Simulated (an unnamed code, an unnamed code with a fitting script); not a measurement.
## Diamond (Fd-3m, 2 atoms a cell): converging an RPA energy

How far must mesh and response cutoff go for RPA on Diamond (Fd-3m, 2 atoms a cell)?

Calculated with the unnamed code; EXX+RPA on LDA, plane waves, norm-conserving pseudopotentials.

Report form: the programs' logs are mostly left out.

## (1) Set-up

The structure is cubic, space group Fd-3m (No. 227). The conventional cell has a = 3.567 Å, b = 3.567 Å, c = 3.567 Å, α = 90.00°, β = 90.00°, γ = 90.00°. C has 4 C at 1.54 Å nearest.

The cell and positions come from the Crystallography Open Database and are kept as given unless a step says otherwise. The program's search for lower electronic states was switched off, so nothing shows that the state found is the lowest.

## (2) Base settings, 5×5×5 mesh, cutoffs to 160 eV, 52 empty bands

The RPA correlation energy is summed at several response cutoffs, since it converges slowly from above.

File input.yaml:

```yaml
crystal:
  lattice:
    - [0.0, 1.78337, 1.78337]
    - [1.78337, 0.0, 1.78337]
    - [1.78337, 1.78337, 0.0]
  atoms:
    - { symbol: C, position: [0.5, 0.5, 0.5] }
    - { symbol: C, position: [0.75, 0.75, 0.75] }
kpoints:
  mp_grid: { grid: [5, 5, 5] }
hamiltonian:
  xc: lda
  pseudopotentials: { kind: nc, xc_functional: pbe }
scf:
  occupations: { method: fixed }
  lower_state_search: "off"
  convergence: { dr2_threshold: 1.0e-09 }
output:
  rpa_energy:
    ecut_chi_ladder: [96, 112, 128, 144, 160]
    long_wavelength: optical_limit
    n_empty_bands: 52
basis:
  ecutwfc: 1115.666836
  xc_grid: 3
```

Launch:

```sh
$ dft run input.yaml --threads 4 --pin off --max-ram 18432MiB --backend cpu --events-out ev --progress --plain --runs-dir out
```

Elapsed: 2.9 s, on 4 threads of Arm Neoverse V1, shared host; peak memory 0.29 GiB; 9.7 s of CPU time.

Numbers from this step:

```yaml
exact_exchange_energy: -86.8771 eV
rpa_correlation_energy: -14.19 eV
```

Extrapolated from these cutoffs, the correlation energy is -7.09 eV per atom (fit error 0.02); such a limit moves with the range of cutoffs.

RPA ladder, by row:

| response cutoff (eV) | mean plane waves | sphere-equivalent cutoff (eV) | correlation energy (eV) |
| --- | --- | --- | --- |
| 96 | 23.8 | 94.86 | -11.23 |
| 112 | 30.71 | 112.4 | -11.86 |
| 128 | 37.16 | 127.7 | -12.26 |
| 144 | 44.81 | 144.6 | -12.61 |
| 160 | 51.38 | 158.5 | -12.83 |

## (3) Base settings, 5×5×5 mesh, cutoffs to 160 eV, 54 empty bands, volume +5 %

The cell differs from the one that the last finished run ended in (a 2.522 → 2.563 Å, b 2.522 → 2.563 Å, c 2.522 → 2.563 Å).

input.yaml, the sections that differ from step 2:

```yaml
crystal:
  lattice:
    - [0.0, 1.8126107709, 1.8126107709]
    - [1.8126107709, 0.0, 1.8126107709]
    - [1.8126107709, 1.8126107709, 0.0]
  atoms:
    - { symbol: C, position: [0.5, 0.5, 0.5] }
    - { symbol: C, position: [0.75, 0.75, 0.75] }
output:
  rpa_energy:
    ecut_chi_ladder: [96, 112, 128, 144, 160]
    long_wavelength: optical_limit
    n_empty_bands: 54
# kpoints, hamiltonian, scf, basis: as in step 2
```

It took 3.1 s on 4 threads; peak memory 0.29 GiB.

Numbers from this step:

| Item | Value |
| --- | --- |
| exact exchange energy | -85.7676 eV |
| RPA correlation energy | -14.25 eV |

Extrapolated from these cutoffs, the correlation energy is -7.13 eV per atom (fit error 0.02); such a limit moves with the range of cutoffs.

RPA ladder, by row:

```
response cutoff (eV)  mean plane waves  sphere-equivalent cutoff (eV)  correlation energy (eV)
                  96             25.14                          95.25                   -11.35
                 112             32.12                          112.1                   -11.95
                 128             39.27                          128.2                   -12.37
                 144             46.54                          143.6                   -12.67
                 160             54.84                          160.2                   -12.94
```

## (4) Response cutoff, 5×5×5 mesh, cutoffs to 90 eV, 21 empty bands

input.yaml, the sections that differ from step 3:

```yaml
crystal:
  lattice:
    - [0.0, 1.78337, 1.78337]
    - [1.78337, 0.0, 1.78337]
    - [1.78337, 1.78337, 0.0]
  atoms:
    - { symbol: C, position: [0.5, 0.5, 0.5] }
    - { symbol: C, position: [0.75, 0.75, 0.75] }
output:
  rpa_energy:
    ecut_chi_ladder: [54, 63, 72, 81, 90]
    long_wavelength: optical_limit
    n_empty_bands: 21
# kpoints, hamiltonian, scf, basis: as in step 3
```

Run time: 2 s. Hardware: 4 threads; peak memory 0.23 GiB; 6.9 s of CPU time.

This step gave:

* exact exchange energy: -86.8771 eV
* RPA correlation energy: -12.96 eV

Extrapolated from these cutoffs, the correlation energy is -6.48 eV per atom (fit error 0.08); such a limit moves with the range of cutoffs.

## (5) Response cutoff, 5×5×5 mesh, cutoffs to 90 eV, 23 empty bands, volume +5 %

input.yaml, the sections that differ from step 4:

```yaml
crystal:
  lattice:
    - [0.0, 1.8126107709, 1.8126107709]
    - [1.8126107709, 0.0, 1.8126107709]
    - [1.8126107709, 1.8126107709, 0.0]
  atoms:
    - { symbol: C, position: [0.5, 0.5, 0.5] }
    - { symbol: C, position: [0.75, 0.75, 0.75] }
output:
  rpa_energy:
    ecut_chi_ladder: [54, 63, 72, 81, 90]
    long_wavelength: optical_limit
    n_empty_bands: 23
# kpoints, hamiltonian, scf, basis: as in step 4
```

Run time: 2.1 s. Hardware: 4 threads; peak memory 0.23 GiB.

Numbers from this step:

- exact exchange energy: -85.7676 eV
- RPA correlation energy: -13.14 eV

Extrapolated from these cutoffs, the correlation energy is -6.57 eV per atom (fit error 0.08); such a limit moves with the range of cutoffs.

## (6) Response cutoff, 5×5×5 mesh, cutoffs to 240 eV, 95 empty bands

input.yaml, the sections that differ from step 5:

```yaml
crystal:
  lattice:
    - [0.0, 1.78337, 1.78337]
    - [1.78337, 0.0, 1.78337]
    - [1.78337, 1.78337, 0.0]
  atoms:
    - { symbol: C, position: [0.5, 0.5, 0.5] }
    - { symbol: C, position: [0.75, 0.75, 0.75] }
output:
  rpa_energy:
    ecut_chi_ladder: [144, 168, 192, 216, 240]
    long_wavelength: optical_limit
    n_empty_bands: 95
# kpoints, hamiltonian, scf, basis: as in step 5
```

Elapsed: 4.6 s, on 4 threads; peak memory 0.32 GiB.

Numbers from this step:

- exact exchange energy: -86.8771 eV
- RPA correlation energy: -14.41 eV

Extrapolated from these cutoffs, the correlation energy is -7.20 eV per atom (fit error 0.00); such a limit moves with the range of cutoffs.

## (7) Response cutoff, 5×5×5 mesh, cutoffs to 240 eV, 100 empty bands, volume +5 %

input.yaml, the sections that differ from step 6:

```yaml
crystal:
  lattice:
    - [0.0, 1.8126107709, 1.8126107709]
    - [1.8126107709, 0.0, 1.8126107709]
    - [1.8126107709, 1.8126107709, 0.0]
  atoms:
    - { symbol: C, position: [0.5, 0.5, 0.5] }
    - { symbol: C, position: [0.75, 0.75, 0.75] }
output:
  rpa_energy:
    ecut_chi_ladder: [144, 168, 192, 216, 240]
    long_wavelength: optical_limit
    n_empty_bands: 100
# kpoints, hamiltonian, scf, basis: as in step 6
```

It took 5.3 s on 4 threads; peak memory 0.32 GiB.

This step gave:

```
exact exchange energy  : -85.7676 eV
RPA correlation energy : -14.45 eV
```

Extrapolated from these cutoffs, the correlation energy is -7.22 eV per atom (fit error 0.00); such a limit moves with the range of cutoffs.

## (8) Bands, 5×5×5 mesh, cutoffs to 160 eV, 12 empty bands

input.yaml, the sections that differ from step 7:

```yaml
crystal:
  lattice:
    - [0.0, 1.78337, 1.78337]
    - [1.78337, 0.0, 1.78337]
    - [1.78337, 1.78337, 0.0]
  atoms:
    - { symbol: C, position: [0.5, 0.5, 0.5] }
    - { symbol: C, position: [0.75, 0.75, 0.75] }
output:
  rpa_energy:
    ecut_chi_ladder: [96, 112, 128, 144, 160]
    long_wavelength: optical_limit
    n_empty_bands: 12
# kpoints, hamiltonian, scf, basis: as in step 7
```

The job ended after 2.1 s (4 threads; peak memory 0.28 GiB).

Numbers from this step:

- exact exchange energy: -86.8771 eV
- RPA correlation energy: -14.23 eV

Extrapolated from these cutoffs, the correlation energy is -7.11 eV per atom (fit error 0.02); such a limit moves with the range of cutoffs.

## (9) Bands, 5×5×5 mesh, cutoffs to 160 eV, 12 empty bands, volume +5 %

Edit input.yaml of step 8 so:

```diff
@@ -2,5 +2,5 @@
   lattice:
-    - [0.0, 1.78337, 1.78337]
-    - [1.78337, 0.0, 1.78337]
-    - [1.78337, 1.78337, 0.0]
+    - [0.0, 1.8126107709, 1.8126107709]
+    - [1.8126107709, 0.0, 1.8126107709]
+    - [1.8126107709, 1.8126107709, 0.0]
   atoms:
```

It took 2.1 s on 4 threads; peak memory 0.28 GiB.

Numbers from this step:

```yaml
exact_exchange_energy: -85.7676 eV
rpa_correlation_energy: -14.30 eV
```

Extrapolated from these cutoffs, the correlation energy is -7.15 eV per atom (fit error 0.02); such a limit moves with the range of cutoffs.

## (10) Bands, 5×5×5 mesh, cutoffs to 160 eV, 15 empty bands

input.yaml, the sections that differ from step 9:

```yaml
crystal:
  lattice:
    - [0.0, 1.78337, 1.78337]
    - [1.78337, 0.0, 1.78337]
    - [1.78337, 1.78337, 0.0]
  atoms:
    - { symbol: C, position: [0.5, 0.5, 0.5] }
    - { symbol: C, position: [0.75, 0.75, 0.75] }
output:
  rpa_energy:
    ecut_chi_ladder: [96, 112, 128, 144, 160]
    long_wavelength: optical_limit
    n_empty_bands: 15
# kpoints, hamiltonian, scf, basis: as in step 9
```

Wall time 2.2 s (4 threads); peak memory 0.28 GiB; 7 s of CPU time.

This step gave:

```yaml
exact_exchange_energy: -86.8771 eV
rpa_correlation_energy: -14.21 eV
```

Extrapolated from these cutoffs, the correlation energy is -7.11 eV per atom (fit error 0.02); such a limit moves with the range of cutoffs.

## (11) Bands, 5×5×5 mesh, cutoffs to 160 eV, 16 empty bands, volume +5 %

input.yaml, the sections that differ from step 10:

```yaml
crystal:
  lattice:
    - [0.0, 1.8126107709, 1.8126107709]
    - [1.8126107709, 0.0, 1.8126107709]
    - [1.8126107709, 1.8126107709, 0.0]
  atoms:
    - { symbol: C, position: [0.5, 0.5, 0.5] }
    - { symbol: C, position: [0.75, 0.75, 0.75] }
output:
  rpa_energy:
    ecut_chi_ladder: [96, 112, 128, 144, 160]
    long_wavelength: optical_limit
    n_empty_bands: 16
# kpoints, hamiltonian, scf, basis: as in step 10
```

Wall time 2.2 s (4 threads); peak memory 0.28 GiB.

Numbers from this step:

| Item | Value |
| --- | --- |
| exact exchange energy | -85.7676 eV |
| RPA correlation energy | -14.28 eV |

Extrapolated from these cutoffs, the correlation energy is -7.14 eV per atom (fit error 0.02); such a limit moves with the range of cutoffs.

## (12) k mesh, 3×3×3 mesh, cutoffs to 160 eV, 52 empty bands

input.yaml, the sections that differ from step 11:

```yaml
crystal:
  lattice:
    - [0.0, 1.78337, 1.78337]
    - [1.78337, 0.0, 1.78337]
    - [1.78337, 1.78337, 0.0]
  atoms:
    - { symbol: C, position: [0.5, 0.5, 0.5] }
    - { symbol: C, position: [0.75, 0.75, 0.75] }
kpoints:
  mp_grid: { grid: [3, 3, 3] }
output:
  rpa_energy:
    ecut_chi_ladder: [96, 112, 128, 144, 160]
    long_wavelength: optical_limit
    n_empty_bands: 52
# hamiltonian, scf, basis: as in step 11
```

Wall time 0.67 s (4 threads); peak memory 0.28 GiB; 1.9 s of CPU time.

Numbers from this step:

* exact exchange energy: -87.1333 eV
* RPA correlation energy: -14.38 eV

Extrapolated from these cutoffs, the correlation energy is -7.19 eV per atom (fit error 0.02); such a limit moves with the range of cutoffs.

## (13) k mesh, 3×3×3 mesh, cutoffs to 160 eV, 54 empty bands, volume +5 %

input.yaml, the sections that differ from step 12:

```yaml
crystal:
  lattice:
    - [0.0, 1.8126107709, 1.8126107709]
    - [1.8126107709, 0.0, 1.8126107709]
    - [1.8126107709, 1.8126107709, 0.0]
  atoms:
    - { symbol: C, position: [0.5, 0.5, 0.5] }
    - { symbol: C, position: [0.75, 0.75, 0.75] }
output:
  rpa_energy:
    ecut_chi_ladder: [96, 112, 128, 144, 160]
    long_wavelength: optical_limit
    n_empty_bands: 54
# kpoints, hamiltonian, scf, basis: as in step 12
```

Wall time 0.69 s (4 threads); peak memory 0.28 GiB.

Numbers from this step:

```yaml
exact_exchange_energy: -86.0265 eV
rpa_correlation_energy: -14.46 eV
```

Extrapolated from these cutoffs, the correlation energy is -7.23 eV per atom (fit error 0.02); such a limit moves with the range of cutoffs.

## (14) k mesh, 6×6×6 mesh, cutoffs to 160 eV, 52 empty bands

input.yaml, the sections that differ from step 13:

```yaml
crystal:
  lattice:
    - [0.0, 1.78337, 1.78337]
    - [1.78337, 0.0, 1.78337]
    - [1.78337, 1.78337, 0.0]
  atoms:
    - { symbol: C, position: [0.5, 0.5, 0.5] }
    - { symbol: C, position: [0.75, 0.75, 0.75] }
kpoints:
  mp_grid: { grid: [6, 6, 6] }
output:
  rpa_energy:
    ecut_chi_ladder: [96, 112, 128, 144, 160]
    long_wavelength: optical_limit
    n_empty_bands: 52
# hamiltonian, scf, basis: as in step 13
```

Run time: 6.6 s. Hardware: 4 threads; peak memory 0.3 GiB.

Numbers from this step:

| Item | Value |
| --- | --- |
| exact exchange energy | -86.8522 eV |
| RPA correlation energy | -14.20 eV |

Extrapolated from these cutoffs, the correlation energy is -7.10 eV per atom (fit error 0.02); such a limit moves with the range of cutoffs.

## (15) k mesh, 6×6×6 mesh, cutoffs to 160 eV, 54 empty bands, volume +5 %

input.yaml, the sections that differ from step 14:

```yaml
crystal:
  lattice:
    - [0.0, 1.8126107709, 1.8126107709]
    - [1.8126107709, 0.0, 1.8126107709]
    - [1.8126107709, 1.8126107709, 0.0]
  atoms:
    - { symbol: C, position: [0.5, 0.5, 0.5] }
    - { symbol: C, position: [0.75, 0.75, 0.75] }
output:
  rpa_energy:
    ecut_chi_ladder: [96, 112, 128, 144, 160]
    long_wavelength: optical_limit
    n_empty_bands: 54
# kpoints, hamiltonian, scf, basis: as in step 14
```

It took 7 s on 4 threads; peak memory 0.3 GiB.

This step gave:

- exact exchange energy: -85.7425 eV
- RPA correlation energy: -14.27 eV

Extrapolated from these cutoffs, the correlation energy is -7.13 eV per atom (fit error 0.02); such a limit moves with the range of cutoffs.

## (16) Long-wave term, 5×5×5 mesh, cutoffs to 160 eV, 52 empty bands

input.yaml, the sections that differ from step 15:

```yaml
crystal:
  lattice:
    - [0.0, 1.78337, 1.78337]
    - [1.78337, 0.0, 1.78337]
    - [1.78337, 1.78337, 0.0]
  atoms:
    - { symbol: C, position: [0.5, 0.5, 0.5] }
    - { symbol: C, position: [0.75, 0.75, 0.75] }
kpoints:
  mp_grid: { grid: [5, 5, 5] }
output:
  rpa_energy:
    ecut_chi_ladder: [96, 112, 128, 144, 160]
    long_wavelength: neglected
    n_empty_bands: 52
# hamiltonian, scf, basis: as in step 15
```

The job ended after 2.9 s (4 threads; peak memory 0.29 GiB; 9.4 s of CPU time).

This step gave:

* exact exchange energy: -86.9989 eV
* RPA correlation energy: -14.13 eV

Extrapolated from these cutoffs, the correlation energy is -7.06 eV per atom (fit error 0.02); such a limit moves with the range of cutoffs.

## (17) Long-wave term, 5×5×5 mesh, cutoffs to 160 eV, 54 empty bands, volume +5 %

input.yaml, the sections that differ from step 16:

```yaml
crystal:
  lattice:
    - [0.0, 1.8126107709, 1.8126107709]
    - [1.8126107709, 0.0, 1.8126107709]
    - [1.8126107709, 1.8126107709, 0.0]
  atoms:
    - { symbol: C, position: [0.5, 0.5, 0.5] }
    - { symbol: C, position: [0.75, 0.75, 0.75] }
output:
  rpa_energy:
    ecut_chi_ladder: [96, 112, 128, 144, 160]
    long_wavelength: neglected
    n_empty_bands: 54
# kpoints, hamiltonian, scf, basis: as in step 16
```

Run time: 3 s. Hardware: 4 threads; peak memory 0.29 GiB.

This step gave:

| Quantity | Value |
| --- | --- |
| exact exchange energy | -85.8872 eV |
| RPA correlation energy | -14.19 eV |

Extrapolated from these cutoffs, the correlation energy is -7.10 eV per atom (fit error 0.02); such a limit moves with the range of cutoffs.

## (18) Response cutoff, 5×5×5 mesh, cutoffs to 340 eV, 161 empty bands

input.yaml, the sections that differ from step 17:

```yaml
crystal:
  lattice:
    - [0.0, 1.78337, 1.78337]
    - [1.78337, 0.0, 1.78337]
    - [1.78337, 1.78337, 0.0]
  atoms:
    - { symbol: C, position: [0.5, 0.5, 0.5] }
    - { symbol: C, position: [0.75, 0.75, 0.75] }
output:
  rpa_energy:
    ecut_chi_ladder: [204, 238, 272, 306, 340]
    long_wavelength: optical_limit
    n_empty_bands: 161
# kpoints, hamiltonian, scf, basis: as in step 17
```

The job ended after 9.4 s (4 threads; peak memory 0.4 GiB; 34 s of CPU time).

Numbers from this step:

```yaml
exact_exchange_energy: -86.8771 eV
rpa_correlation_energy: -14.42 eV
```

Extrapolated from these cutoffs, the correlation energy is -7.21 eV per atom (fit error 0.00); such a limit moves with the range of cutoffs.

## (19) Response cutoff, 5×5×5 mesh, cutoffs to 340 eV, 169 empty bands, volume +5 %

input.yaml, the sections that differ from step 18:

```yaml
crystal:
  lattice:
    - [0.0, 1.8126107709, 1.8126107709]
    - [1.8126107709, 0.0, 1.8126107709]
    - [1.8126107709, 1.8126107709, 0.0]
  atoms:
    - { symbol: C, position: [0.5, 0.5, 0.5] }
    - { symbol: C, position: [0.75, 0.75, 0.75] }
output:
  rpa_energy:
    ecut_chi_ladder: [204, 238, 272, 306, 340]
    long_wavelength: optical_limit
    n_empty_bands: 169
# kpoints, hamiltonian, scf, basis: as in step 18
```

Run time: 10 s. Hardware: 4 threads; peak memory 0.42 GiB; 37 s of CPU time.

This step gave:

```
exact exchange energy  : -85.7676 eV
RPA correlation energy : -14.46 eV
```

Extrapolated from these cutoffs, the correlation energy is -7.23 eV per atom (fit error 0.00); such a limit moves with the range of cutoffs.

## (20) Bands, 5×5×5 mesh, cutoffs to 160 eV, 125 empty bands

input.yaml, the sections that differ from step 19:

```yaml
crystal:
  lattice:
    - [0.0, 1.78337, 1.78337]
    - [1.78337, 0.0, 1.78337]
    - [1.78337, 1.78337, 0.0]
  atoms:
    - { symbol: C, position: [0.5, 0.5, 0.5] }
    - { symbol: C, position: [0.75, 0.75, 0.75] }
output:
  rpa_energy:
    ecut_chi_ladder: [96, 112, 128, 144, 160]
    long_wavelength: optical_limit
    n_empty_bands: 125
# kpoints, hamiltonian, scf, basis: as in step 19
```

Run time: 4.9 s. Hardware: 4 threads; peak memory 0.34 GiB; 16 s of CPU time.

This step gave:

```yaml
exact_exchange_energy: -86.8771 eV
rpa_correlation_energy: -14.19 eV
```

Extrapolated from these cutoffs, the correlation energy is -7.09 eV per atom (fit error 0.02); such a limit moves with the range of cutoffs.

[end of part 1 of 2]

[Paths, hosts, dates, memory and timing lines, banners, echoed tables and standing remarks are left out of the program output.]

[Logs are printed without paths, hosts, clocks, repeated set-up lines and the standing remarks that a program may print on its own settings, such as how far it seeks lower states.]

[Runs of the session that timed out or met a known fault of the program may be left out.]

[Hosts, paths, dates, database ids (printed as entryN), source tags and the programs' standing remarks are cut or masked in the printed files.]
